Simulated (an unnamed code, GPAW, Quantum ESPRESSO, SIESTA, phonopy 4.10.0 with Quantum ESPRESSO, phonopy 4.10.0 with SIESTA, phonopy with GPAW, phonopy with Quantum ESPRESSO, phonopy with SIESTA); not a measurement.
# NbTe2 (P-6m2): modes at Γ in several programs, part 2 of 3

Aim: the zone-centre modes of NbTe2 (P-6m2) from the forces on displaced atoms, in more than one program.

unnamed code; DFT LDA, scalar-relativistic, plane waves, PAW (first level; the others are named where they enter).

So far, highest optical zone-centre mode (no LO-TO term) (cm⁻¹): step 5 (reference phonons by linear response) 254.

### Step 6. Atoms to rest in the given cell, Quantum ESPRESSO LDA

The cell is kept, and the atoms are brought to rest at this level, so that the force constants belong to its own geometry. Plane waves with GBRV ultrasoft potentials: the basis doesn't move with the atoms and converges with the cutoff.

This step: DFT LDA, plane waves, GBRV ultrasoft pseudopotentials (Quantum ESPRESSO 7.5).

relax.py reads:

```python
import os
import numpy as np
from ase.io import read, write
from ase.calculators.espresso import Espresso, EspressoProfile
from ase.constraints import FixSymmetry
from ase.optimize import BFGS

def calculator(label):
    return Espresso(profile=EspressoProfile(command='mpirun -n 2 pw.x -nk 2', pseudo_dir=os.path.abspath('pseudo')), directory=label,
                    pseudopotentials={'Nb': 'Nb.upf', 'Te': 'Te.upf'}, kpts=(12, 12, 1),
                    input_data=dict(ecutwfc=40.0, ecutrho=240.0, occupations='smearing', smearing='fd', degauss=0.00735, conv_thr=1e-10,
                                    mixing_beta=0.7, electron_maxstep=200, tprnfor=True, tstress=False))

atoms = read('POSCAR')
atoms.set_constraint(FixSymmetry(atoms, symprec=1e-3))
atoms.calc = calculator('relax')
opt = BFGS(atoms, trajectory='relax.traj')
if not opt.run(fmax=0.002, steps=80):
    raise RuntimeError('relaxation not converged')
print('cell', atoms.cell.cellpar().round(4), 'volume per atom', round(atoms.get_volume() / len(atoms), 4))
```

POSCAR reads:

```
Nb Te
 1.0000000000000000
     3.5909998550796622   -0.0000000000288890    0.0000000000000000
    -1.7954999275148122    3.1098970994996695    0.0000000000000000
     0.0000000000000000    0.0000000000000000   31.0000000000000000
 Nb  Te 
   1   2
Direct
  0.3333333333333334  0.6666666666666667  0.3225806451666667
  0.6666666666666664  0.3333333333333332  0.3817425463332977
  0.6666666666666664  0.3333333333333332  0.2634187440000355
```

Launch:

```
> python relax.py
```

The log of the run:

```text
[clock times left out]
Step          Energy          fmax
BFGS:    0    -2330.058899        0.128420
BFGS:    1    -2330.059344        0.106545
BFGS:    2    -2330.060294        0.001567
cell [  3.591   3.591  31.     90.     90.    120.   ] volume per atom 115.3989
```

Relaxation path:

```csv
step,energy less that of the first step (eV),largest force (eV/Å)
1,0.0000,0.1284
2,-0.0004,0.1065
3,-0.0014,0.0016
```

The atoms that moved most (Å):

```csv
atom,dx,dy,dz,length
Te2,0.000,0.000,0.011,0.011
Te3,0.000,0.000,-0.011,0.011
```

Final coordinates:

```xyz
3
Lattice="3.5910 0.0000 0.0000 -1.7955 3.1099 0.0000 0.0000 0.0000 31.0000" Properties=species:S:1:pos:R:3
Nb    0.0000    2.0733   10.0000
Te    1.7955    1.0366   11.8448
Te    1.7955    1.0366    8.1552
```

The free energy falls by 0.5 meV an atom, and the optimiser's largest gradient ends at 0.002 eV/Å.

### Step 7. Forces on displaced atoms, Quantum ESPRESSO LDA

At the zone centre all cells move alike, so single atoms of the unit cell are moved, by 0.03 Å along the few directions that symmetry leaves unlike. In this tall cell the chosen directions point almost along c, so the in-plane shifts are only some thousandths of an Å and the in-plane and shear modes carry more noise.

forces.py reads:

```python
import os
import numpy as np
from ase.io import read, write
from ase.calculators.espresso import Espresso, EspressoProfile
from glob import glob

def calculator(label):
    return Espresso(profile=EspressoProfile(command='mpirun -n 2 pw.x -nk 2', pseudo_dir=os.path.abspath('pseudo')), directory=label,
                    pseudopotentials={'Nb': 'Nb.upf', 'Te': 'Te.upf'}, kpts=(12, 12, 1),
                    input_data=dict(ecutwfc=40.0, ecutrho=240.0, occupations='smearing', smearing='fd', degauss=0.00735, conv_thr=1e-10,
                                    mixing_beta=0.7, electron_maxstep=200, tprnfor=True, tstress=False))

forces = []
for name in sorted(glob('POSCAR-*')):
    atoms = read(name, format='vasp')
    atoms.calc = calculator(name.replace('POSCAR', 'disp'))
    forces.append(atoms.get_forces())
    print(name, 'energy', round(atoms.get_potential_energy(), 6), 'eV  largest force', round(float(abs(forces[-1]).max()), 5), 'eV/A', flush=True)
np.save('forces.npy', np.array(forces))
```

POSCAR reads:

```
Nb Te
 1.0000000000000000
     3.5909998778370382    0.0000000000000000    0.0000000000000000
    -1.7954999139185188    3.1098971336274466    0.0000000000000000
     0.0000000000000000    0.0000000000000000   31.0000000000000000
 Nb  Te 
   1   2
Direct
  0.3333333333333333  0.6666666666666666  0.3225806000000000
  0.6666666666666666  0.3333333333333333  0.3820899500000000
  0.6666666666666666  0.3333333333333333  0.2630712500000000
```

displace.py reads:

```python
import phonopy
from phonopy.interface.calculator import read_crystal_structure, write_supercells_with_displacements

cell, info = read_crystal_structure('POSCAR', interface_mode='vasp')
ph = phonopy.Phonopy(cell, supercell_matrix=[1, 1, 1], primitive_matrix='P')
ph.generate_displacements(distance=0.03)
write_supercells_with_displacements('vasp', ph.supercell, ph.supercells_with_displacements)
ph.save('phonopy_disp.yaml')
print(len(ph.supercells_with_displacements), 'displaced supercells of', len(ph.supercell), 'atoms')
```

Launch:

```
> python displace.py
> python forces.py
```

The log of the run:

```text
POSCAR-001 energy -2330.052905 eV  largest force 0.49573 eV/A
POSCAR-002 energy -2330.055955 eV  largest force 0.28897 eV/A
POSCAR-003 energy -2330.055739 eV  largest force 0.30417 eV/A
```

The largest force components lie between 0.29 and 0.50 eV/Å.

### Step 8. Force constants by phonopy, Quantum ESPRESSO LDA

Forces over shifts give the constants, symmetry fills in the rest, and the drift of the forces is removed so that the acoustic modes vanish at Γ.

phonons.py reads:

```python
import numpy as np
import phonopy

ph = phonopy.load('phonopy_disp.yaml', produce_fc=False, is_nac=False)
f = np.load('forces.npy')
ph.forces = f - f.mean(axis=1, keepdims=True)
ph.produce_force_constants()
ph.symmetrize_force_constants()
ph.run_qpoints([[0, 0, 0]])
print('THz', np.round(ph.qpoints.frequencies[0], 3))
ph.set_irreps([0, 0, 0], degeneracy_tolerance=0.05)
ph.show_irreps()
```

Launch:

```
> python phonons.py
```

The log of the run:

```text
THz [-0.    -0.     0.     2.822  2.822  4.714  5.895  5.895  7.724]

-------------------------------
  Irreducible representations
-------------------------------
q-point: [0. 0. 0.]
Point group: -6m2
Point group at q-point: -6m2

Original rotation matrices:

     1         2         3         4         5         6
 --------  --------  --------  --------  --------  --------
  1  0  0  -1  1  0   0 -1  0   1  0  0  -1  1  0   0 -1  0
  0  1  0  -1  0  0   1 -1  0   0  1  0  -1  0  0   1 -1  0
  0  0  1   0  0 -1   0  0  1   0  0 -1   0  0  1   0  0 -1

     7         8         9        10        11        12
 --------  --------  --------  --------  --------  --------
  0 -1  0   1  0  0  -1  1  0   0 -1  0   1  0  0  -1  1  0
 -1  0  0   1 -1  0   0  1  0  -1  0  0   1 -1  0   0  1  0
  0  0 -1   0  0  1   0  0 -1   0  0  1   0  0 -1   0  0  1

Transformation matrix:

 1.000  0.000  0.000
 0.000  1.000  0.000
 0.000  0.000  1.000

Rotation matrices after transformation matrix:

     E        S3        C3        sgh       C3        S3
 --------  --------  --------  --------  --------  --------
  1  0  0  -1  1  0   0 -1  0   1  0  0  -1  1  0   0 -1  0
  0  1  0  -1  0  0   1 -1  0   0  1  0  -1  0  0   1 -1  0
  0  0  1   0  0 -1   0  0  1   0  0 -1   0  0  1   0  0 -1

    C'2       sgv       C'2       sgv       C'2       sgv
 --------  --------  --------  --------  --------  --------
  0 -1  0   1  0  0  -1  1  0   0 -1  0   1  0  0  -1  1  0
 -1  0  0   1 -1  0   0  1  0  -1  0  0   1 -1  0   0  1  0
  0  0 -1   0  0  1   0  0 -1   0  0  1   0  0 -1   0  0  1

Character table:

  1 (  -0.000): Not found. Try adjusting tolerance value in IRREPS.
    ( 3,   0.0) ( 2, 180.0) ( 0,   0.0) ( 1,   0.0) ( 0,   0.0) ( 2, 180.0)
    ( 1, 180.0) ( 1,   0.0) ( 1, 180.0) ( 1,   0.0) ( 1, 180.0) ( 1,   0.0)

  4 (   2.822): E''
    ( 2,   0.0) ( 1,   0.0) ( 1, 180.0) ( 2, 180.0) ( 1, 180.0) ( 1,   0.0)
    ( 0,   0.0) ( 0,   0.0) ( 0,   0.0) ( 0,   0.0) ( 0,   0.0) ( 0,   0.0)

  6 (   4.714): A1'
    ( 1,   0.0) ( 1,   0.0) ( 1,   0.0) ( 1,   0.0) ( 1,   0.0) ( 1,   0.0)
    ( 1,   0.0) ( 1,   0.0) ( 1,   0.0) ( 1,   0.0) ( 1,   0.0) ( 1,   0.0)

  7 (   5.895): E'
    ( 2,   0.0) ( 1, 180.0) ( 1, 180.0) ( 2,   0.0) ( 1, 180.0) ( 1, 180.0)
    ( 0,   0.0) ( 0,   0.0) ( 0,   0.0) ( 0,   0.0) ( 0,   0.0) ( 0,   0.0)

  9 (   7.724): A2''
    ( 1,   0.0) ( 1, 180.0) ( 1,   0.0) ( 1, 180.0) ( 1,   0.0) ( 1, 180.0)
    ( 1, 180.0) ( 1,   0.0) ( 1, 180.0) ( 1,   0.0) ( 1, 180.0) ( 1,   0.0)
```

Worked out from the results:

* highest optical zone-centre mode (no LO-TO term): 257.6 cm⁻¹
* lowest optical zone-centre mode: 94.14 cm⁻¹

No LO-TO term; unit eigenvectors of the mass-weighted matrix. Modes at Γ, with each element's share of the kinetic energy:

```csv
mode,frequency (cm⁻¹),Nb %,Te %
1,0.0,27,73
2,0.0,27,73
3,0.0,27,73
4,94.1,0,100
5,94.1,0,100
6,157.2,0,100
7,196.6,73,27
8,196.6,73,27
9,257.6,73,27
```

The highest optical mode goes from 254 cm⁻¹ in the first level to 258 cm⁻¹ in the same cell.

### Step 9. The two compared: unnamed-code LDA and Quantum ESPRESSO LDA GBRV ultrasoft 40

Modes are matched by rank at each shared wavevector, so modes of unlike symmetry can be paired where their order differs.

Numbers from this step:

- root-mean-square difference: 1.45 cm⁻¹
- largest difference: 3.49 cm⁻¹

Mode numbers are those of the first run; the acoustic modes at Γ are left out. Frequencies side by side, by row:

```csv
q (reciprocal lattice),mode,unnamed-code LDA (cm⁻¹),Quantum ESPRESSO LDA GBRV ultrasoft 40 (cm⁻¹)
0 0 0,4,93.97,94.14
0 0 0,5,93.97,94.14
0 0 0,6,157.5,157.2
0 0 0,7,197,196.6
0 0 0,8,197,196.6
0 0 0,9,254.2,257.6
```

The largest difference on the solved modes is 3.5 cm⁻¹, 1.4 % of the first level's highest frequency, between 254 and 258 cm⁻¹ as paired by rank.

### Step 10. The level's own cell, SIESTA LDA DZP

A level has its own equilibrium cell, which is sought here; levels that aren't relaxed below take the first one's cell. Strictly confined atomic orbitals (DZP) keep the basis small; forces then carry an error of the basis and a ripple from the real-space grid.

This step: DFT LDA, numerical atomic orbitals (DZP), PseudoDojo norm-conserving pseudopotentials converted to PSML (SIESTA 5.4.2).

relax.py reads:

```python
import os
import numpy as np
from ase.io import read, write
from ase.units import Rydberg
from ase.calculators.siesta import Siesta
from ase.calculators.siesta.parameters import Species
from ase.constraints import FixSymmetry
from ase.optimize import BFGS
from ase.filters import FrechetCellFilter

def calculator(label):
    return Siesta(label='siesta', directory=label, command='mpirun -n 2 siesta < PREFIX.fdf > PREFIX.out', xc='PW92', basis_set='DZP',
                  energy_shift=0.01 * Rydberg, mesh_cutoff=300 * Rydberg, spin='non-polarized', pseudo_path=os.path.abspath('pseudo'), symlink_pseudos=True,
                  species=[Species(symbol=e, basis_set='DZP', pseudopotential=e + '.psml') for e in ['Nb', 'Te']],
                  fdf_arguments={'kgrid.MonkhorstPack': ['12 0 0 0.0', '0 12 0 0.0', '0 0 1 0.0'], 'SCF.DM.Tolerance': 1e-6, 'MaxSCFIterations': 200, 'SCF.MustConverge': True,
                                 'ElectronicTemperature': '0.1 eV', 'SCF.Mixer.Weight': 0.2, 'SCF.Mixer.History': 8, 'Diag.ParallelOverK': True})

atoms = read('POSCAR')
atoms.set_constraint(FixSymmetry(atoms, symprec=1e-3))
atoms.calc = calculator('relax')
opt = BFGS(FrechetCellFilter(atoms, mask=[1, 1, 0, 0, 0, 1]), trajectory='relax.traj')
if not opt.run(fmax=0.002, steps=80):
    raise RuntimeError('relaxation not converged')
print('cell', atoms.cell.cellpar().round(4), 'volume per atom', round(atoms.get_volume() / len(atoms), 4))
```

POSCAR reads:

```
Nb Te
 1.0000000000000000
     3.5909998550796622   -0.0000000000288890    0.0000000000000000
    -1.7954999275148122    3.1098970994996695    0.0000000000000000
     0.0000000000000000    0.0000000000000000   31.0000000000000000
 Nb  Te 
   1   2
Direct
  0.3333333333333334  0.6666666666666667  0.3225806451666667
  0.6666666666666664  0.3333333333333332  0.3817425463332977
  0.6666666666666664  0.3333333333333332  0.2634187440000355
```

Launch:

```
> python relax.py
```

The log of the run:

```text
[clock times left out]
Step          Energy          fmax
BFGS:    0    -7388.696738        0.326455
BFGS:    1    -7388.699817        0.277988
BFGS:    2    -7388.712035        0.221288
[...]
BFGS:    6    -7388.724075        0.032342
BFGS:    7    -7388.724174        0.001294
cell [  3.5082   3.5082  31.      90.      90.     120.    ] volume per atom 110.141
```

The steps of the relaxation:

```csv
step,energy less that of the first step (eV),largest force (eV/Å),volume (Å³)
1,0.0000,0.3268,346.20
2,-0.0031,0.2783,345.89
3,-0.0153,0.0186,343.05
4,-0.0179,0.0728,341.28
5,-0.0234,0.1424,335.70
6,-0.0260,0.1135,332.03
7,-0.0273,0.0328,330.31
8,-0.0274,0.0015,330.42
```

```csv
cell as run,before,after,change
a (Å),3.591,3.508,-2.3 %
b (Å),3.591,3.508,-2.3 %
```

The atoms that moved most (Å, along periodic axes as changes of fractional coordinates times the final cell, across vacuum about the mean position):

```csv
atom,dx,dy,dz,length
Te2,0.000,0.000,0.074,0.074
Te3,0.000,0.000,-0.074,0.074
```

The relaxed structure:

```xyz
3
Lattice="3.5082 0.0000 0.0000 -1.7541 3.0382 0.0000 0.0000 0.0000 31.0000" Properties=species:S:1:pos:R:3
Nb    0.0000    2.0255   10.0000
Te    1.7541    1.0127   11.9077
Te    1.7541    1.0127    8.0923
```

Numbers from this step:

| Quantity | Value |
| --- | --- |
| area per atom | 3.553 Å² |

The free energy falls by 9.1 meV an atom, and the optimiser's largest gradient, the cell's included, ends at 0.001 eV/Å.

### Step 11. Forces on displaced atoms, SIESTA LDA DZP (own cell)

In this tall cell the chosen directions point almost along c, so the in-plane shifts are only some thousandths of an Å and the in-plane and shear modes carry more noise.

forces.py reads:

```python
import os
import numpy as np
from ase.io import read, write
from ase.units import Rydberg
from ase.calculators.siesta import Siesta
from ase.calculators.siesta.parameters import Species
from glob import glob

def calculator(label):
    return Siesta(label='siesta', directory=label, command='mpirun -n 2 siesta < PREFIX.fdf > PREFIX.out', xc='PW92', basis_set='DZP',
                  energy_shift=0.01 * Rydberg, mesh_cutoff=300 * Rydberg, spin='non-polarized', pseudo_path=os.path.abspath('pseudo'), symlink_pseudos=True,
                  species=[Species(symbol=e, basis_set='DZP', pseudopotential=e + '.psml') for e in ['Nb', 'Te']],
                  fdf_arguments={'kgrid.MonkhorstPack': ['12 0 0 0.0', '0 12 0 0.0', '0 0 1 0.0'], 'SCF.DM.Tolerance': 1e-6, 'MaxSCFIterations': 200, 'SCF.MustConverge': True,
                                 'ElectronicTemperature': '0.1 eV', 'SCF.Mixer.Weight': 0.2, 'SCF.Mixer.History': 8, 'Diag.ParallelOverK': True})

forces = []
for name in sorted(glob('POSCAR-*')):
    atoms = read(name, format='vasp')
    atoms.calc = calculator(name.replace('POSCAR', 'disp'))
    forces.append(atoms.get_forces())
    print(name, 'energy', round(atoms.get_potential_energy(), 6), 'eV  largest force', round(float(abs(forces[-1]).max()), 5), 'eV/A', flush=True)
np.save('forces.npy', np.array(forces))
```

POSCAR reads:

```
Nb Te
 1.0000000000000000
     3.5082378746431404    0.0000000000000000    0.0000000000000000
    -1.7541189123215699    3.0382231363934431    0.0000000000000000
     0.0000000000000000    0.0000000000000000   31.0000000000000000
 Nb  Te 
   1   2
Direct
  0.3333333333333333  0.6666666666666666  0.3225806000000000
  0.6666666666666667  0.3333333333333333  0.3841195500000000
  0.6666666666666667  0.3333333333333333  0.2610416500000000
```

displace.py is that of step 7.

Launch:

```
> python displace.py
> python forces.py
```

The log of the run:

```text
POSCAR-001 energy -7388.608823 eV  largest force 0.57764 eV/A
POSCAR-002 energy -7388.613335 eV  largest force 0.3071 eV/A
POSCAR-003 energy -7388.613864 eV  largest force 0.31854 eV/A
```

The largest force components lie between 0.31 and 0.58 eV/Å.

### Step 12. From forces to phonons, SIESTA LDA DZP (own cell)

phonons.py is that of step 8.

Launch:

```
> python phonons.py
```

The log of the run:

```text
THz [-0.    -0.     0.     2.947  2.947  4.668  4.993  4.993  8.329]

-------------------------------
  Irreducible representations
-------------------------------
q-point: [0. 0. 0.]
Point group: -6m2
Point group at q-point: -6m2

Original rotation matrices:

     1         2         3         4         5         6
 --------  --------  --------  --------  --------  --------
  1  0  0  -1  1  0   0 -1  0   1  0  0  -1  1  0   0 -1  0
  0  1  0  -1  0  0   1 -1  0   0  1  0  -1  0  0   1 -1  0
  0  0  1   0  0 -1   0  0  1   0  0 -1   0  0  1   0  0 -1

     7         8         9        10        11        12
 --------  --------  --------  --------  --------  --------
  0 -1  0   1  0  0  -1  1  0   0 -1  0   1  0  0  -1  1  0
 -1  0  0   1 -1  0   0  1  0  -1  0  0   1 -1  0   0  1  0
  0  0 -1   0  0  1   0  0 -1   0  0  1   0  0 -1   0  0  1

Transformation matrix:

 1.000 -0.000  0.000
 0.000  1.000  0.000
 0.000  0.000  1.000

Rotation matrices after transformation matrix:

     E        S3        C3        sgh       C3        S3
 --------  --------  --------  --------  --------  --------
  1  0  0  -1  1  0   0 -1  0   1  0  0  -1  1  0   0 -1  0
  0  1  0  -1  0  0   1 -1  0   0  1  0  -1  0  0   1 -1  0
  0  0  1   0  0 -1   0  0  1   0  0 -1   0  0  1   0  0 -1

    C'2       sgv       C'2       sgv       C'2       sgv
 --------  --------  --------  --------  --------  --------
  0 -1  0   1  0  0  -1  1  0   0 -1  0   1  0  0  -1  1  0
 -1  0  0   1 -1  0   0  1  0  -1  0  0   1 -1  0   0  1  0
  0  0 -1   0  0  1   0  0 -1   0  0  1   0  0 -1   0  0  1

Character table:

  1 (   0.000): Not found. Try adjusting tolerance value in IRREPS.
    ( 3,   0.0) ( 2, 180.0) ( 0,   0.0) ( 1,   0.0) ( 0,   0.0) ( 2, 180.0)
    ( 1, 180.0) ( 1,   0.0) ( 1, 180.0) ( 1,   0.0) ( 1, 180.0) ( 1,   0.0)

  4 (   2.947): E''
    ( 2,   0.0) ( 1,   0.0) ( 1, 180.0) ( 2, 180.0) ( 1, 180.0) ( 1,   0.0)
    ( 0,   0.0) ( 0,   0.0) ( 0,   0.0) ( 0,   0.0) ( 0,   0.0) ( 0,   0.0)

  6 (   4.668): A1'
    ( 1,   0.0) ( 1,   0.0) ( 1,   0.0) ( 1,   0.0) ( 1,   0.0) ( 1,   0.0)
    ( 1,   0.0) ( 1,   0.0) ( 1,   0.0) ( 1,   0.0) ( 1,   0.0) ( 1,   0.0)

  7 (   4.993): E'
    ( 2,   0.0) ( 1, 180.0) ( 1, 180.0) ( 2,   0.0) ( 1, 180.0) ( 1, 180.0)
    ( 0,   0.0) ( 0,   0.0) ( 0,   0.0) ( 0,   0.0) ( 0,   0.0) ( 0,   0.0)

  9 (   8.329): A2''
    ( 1,   0.0) ( 1, 180.0) ( 1,   0.0) ( 1, 180.0) ( 1,   0.0) ( 1, 180.0)
    ( 1, 180.0) ( 1,   0.0) ( 1, 180.0) ( 1,   0.0) ( 1, 180.0) ( 1,   0.0)
```

Numbers from this step:

```
highest optical zone-centre mode (no LO-TO term) : 277.8 cm⁻¹
lowest optical zone-centre mode                  : 98.29 cm⁻¹
```

No LO-TO term; unit eigenvectors of the mass-weighted matrix. The modes at Γ (shares of kinetic energy by element, %):

```csv
mode,frequency (cm⁻¹),Nb %,Te %
1,0.0,27,73
2,0.0,27,73
3,0.0,27,73
4,98.3,0,100
5,98.3,0,100
6,155.7,0,100
7,166.5,73,27
8,166.5,73,27
9,277.8,73,27
```

The highest optical mode goes from 254 cm⁻¹ in the first level to 278 cm⁻¹, in a cell 4.6 % smaller, which alone would push it that way.

### Step 13. Side by side: unnamed-code LDA and SIESTA LDA DZP (own cell)

Modes are paired by rank here, not by symmetry.

Numbers from this step:

```yaml
root_mean_square_difference: 20.25 cm⁻¹
largest_difference: 30.48 cm⁻¹
```

Mode numbers are those of the first run; the acoustic modes at Γ are left out. Frequencies side by side, by row:

```csv
q (reciprocal lattice),mode,unnamed-code LDA (cm⁻¹),SIESTA LDA DZP (own cell) (cm⁻¹)
0 0 0,4,93.97,98.29
0 0 0,5,93.97,98.29
0 0 0,6,157.5,155.7
0 0 0,7,197,166.6
0 0 0,8,197,166.6
0 0 0,9,254.2,277.8
```

The largest difference on the solved modes is 30.5 cm⁻¹, 12 % of the first level's highest frequency, between 197 and 167 cm⁻¹ as paired by rank.

(Part 2 of 3 ends here.)

[Host names and launcher messages were left out of these logs when they were recorded.]

[Logs are printed without paths, hosts, clocks, repeated set-up lines and the standing remarks that a program may print on its own settings, such as how far it seeks lower states.]

[Hosts, paths, dates, database ids (printed as entryN), source tags and the programs' standing remarks are cut or masked in the printed files.]
